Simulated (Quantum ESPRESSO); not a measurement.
# The (110) face of zinc-blende BN (14-atom slab): surface electronic structure

Aim: the bands that angle-resolved photoemission would see on the (110) face of zinc-blende BN (14-atom slab), and the vacuum level.

Calculated with Quantum ESPRESSO 7.5; DFT, PBEsol, plane waves, ultrasoft GBRV pseudopotentials, scalar-relativistic.

## Step 1: The starting structure

The cell holds 14 atoms: 7 N and 7 B. Its edges and angles: a = 2.556 Å, b = 3.615 Å, c = 21.969 Å, α = 90.0°, β = 90.0°, γ = 90.0°. It derives from BN. How the cell was made: stoichiometric; both faces alike; atomic planes: 7. Regions: L1, 2 atoms (1 B and 1 N); L2, 2 atoms (1 N and 1 B); L3, 2 atoms (1 N and 1 B); in, 4 atoms (2 B and 2 N); rest, 4 atoms (2 B and 2 N). Vacuum lies along c.

## Step 2: Relaxing the atoms

Levels and vacuum steps follow bond lengths, so the atoms are relaxed first. 6 atoms are held to stand for the bulk.

relax.in

```
&control
  calculation = 'relax'
  prefix = 'pes'
  outdir = './tmp'
  pseudo_dir = './pp'
  tprnfor = .true.
  nstep = 45
  forc_conv_thr = 0.00117
/
&system
  ibrav = 0
  nat = 14
  ntyp = 2
  ecutwfc = 40.0
  ecutrho = 200.0
  occupations = 'smearing'
  nbnd = 40
  smearing = 'fd'
  degauss = 0.00147
/
&electrons
  conv_thr = 8.4e-08
  mixing_beta = 0.3
  electron_maxstep = 120
  mixing_mode = 'local-TF'
/
&ions
/
ATOMIC_SPECIES
N 14.0070 n_pbesol_v1.2.uspp.F.UPF
B 10.8100 b_pbesol_v1.4.uspp.F.UPF
CELL_PARAMETERS angstrom
 2.556191014 0.000000000 0.000000000
 0.000000000 3.615000000 0.000000000
 0.000000000 0.000000000 21.968573042
ATOMIC_POSITIONS crystal
N 0.500000000 0.250000000 0.681363009
B 0.000000000 0.000000000 0.663155181
B 0.500000000 0.500000000 0.616356716
N 1.000000000 0.750000000 0.616356716
B 0.000000000 0.000000000 0.558178358 0 0 0
N 0.500000000 0.250000000 0.558178358 0 0 0
B 0.500000000 0.500000000 0.500000000 0 0 0
N 1.000000000 0.750000000 0.500000000 0 0 0
B 0.000000000 0.000000000 0.441821642 0 0 0
N 0.500000000 0.250000000 0.441821642 0 0 0
B 0.500000000 0.500000000 0.383643284
N 1.000000000 0.750000000 0.383643284
B 0.000000000 0.000000000 0.336844819
N 0.500000000 0.250000000 0.318636991
K_POINTS automatic
8 6 1 0 0 0
```

On the command line:

```bash
> OMP_NUM_THREADS=1 mpirun -n 4 pw.x -nk 4 -in relax.in > relax.out
```

The runs that follow: self-consistent run; planar potential and vacuum level; projected DOS and spectra; bands by layer. Settings of the main run: cutoff 544.2 eV, 10×8×1 k-mesh, fd occupations, smearing width 0.02 eV, gbrv-pbesol-1.5, 40 bands, photon energies (21.2, 60, 100, 1486.7, 5414.7) eV, gaussian fwhm 0.2 eV, lorentzian fwhm at zero 0.05 eV, lorentzian slope 0.05 eV per eV, sample temperature 77 K, light linear, emission gaussian fwhm 0.2 eV, emission angle 45 deg from the normal, DOS method Gaussian.

Q: Predict the ionisation potential and electron affinity (Kohn–Sham).

The valence top of the (110) face of zinc-blende BN (14-atom slab) lies 6.68 eV below the vacuum and the lowest empty level 4.48 eV. The gap on the path is indirect, from Γ to X. 1 level of weight over 0.3 between −3.0 and 3.0 eV at the labelled points keeps to the outer layers (over 36 % in the top region, under 6 % in the middle), as surface states do (in so thin a slab a quantum-well level with a node in the middle can look the same); it lies at -0.70 eV (X).

```
ionisation potential          : 6.68 eV
electron affinity (Kohn–Sham) : 4.48 eV
states held at the top        : -0.70 eV at X (47 % on each face)
```

At 21.2 eV the valence spectrum has its highest listed peaks within 10.8 eV at 0.3 eV (N 2p), 3.3 eV (N 2p), 3.7 eV (N 2p), 4.6 eV (N 2p) and 5.6 eV (N 2p). At 1486.7 eV the valence spectrum has its highest listed peaks within 13 eV at 0.3 eV (N 2s), 4.8 eV (mixed, N 2s leading), 5.7 eV (N 2s), 6.5 eV (N 2s) and 8.0 eV (N 2s), and the deeper N 2s line at 15.3 eV is higher still. The shell named is the one with most of the intensity, cross sections included, not always the one with most states there. The slab's own atoms span 7.6 Å, so bulk bands appear as a few quantum-well levels, and states of the two faces can mix. The affinity uses the Kohn–Sham gap, which is too small, so the true affinity is lower and the true ionisation potential usually higher.

Measured cost of this study's runs, whether or not they are used above (PBEsol, BN, 14 atoms, cutoff 544.2 eV), on shared hosts:

| program | run | k-mesh | hardware | wall time |
| --- | --- | --- | --- | --- |
| Quantum ESPRESSO's pw.x | relaxation of atoms | 8×6×1 | 4 MPI ranks of Arm Neoverse V1 | 5.3 min |
| Quantum ESPRESSO's pw.x | SCF | 10×8×1 | 4 MPI ranks of Arm Neoverse V1 | 66 s |
| Quantum ESPRESSO's pp.x and average.x | post-processing | 10×8×1 | 1 thread of Arm Neoverse V1 | 1.4 s |
| Quantum ESPRESSO's projwfc.x | projections | 10×8×1 | 4 MPI ranks of Arm Neoverse V1 | 1.7 s |
| Quantum ESPRESSO's pw.x | bands at fixed density | – | 4 MPI ranks of Arm Neoverse V1 | 36 s |

Each time is that of one step. Some steps read the files of earlier runs, which need not all be listed here.

[Logs are printed without paths, hosts, clocks, repeated set-up lines and the standing remarks that a program may print on its own settings, such as how far it seeks lower states.]

[Hosts, paths, dates, database ids (printed as entryN), source tags and the programs' standing remarks are cut or masked in the printed files.]

[Maps of the electrostatic potential energy from the unnamed code leave out the sawtooth potential of an applied field or a dipole correction, so their vacuum need not be flat; work functions include it.]
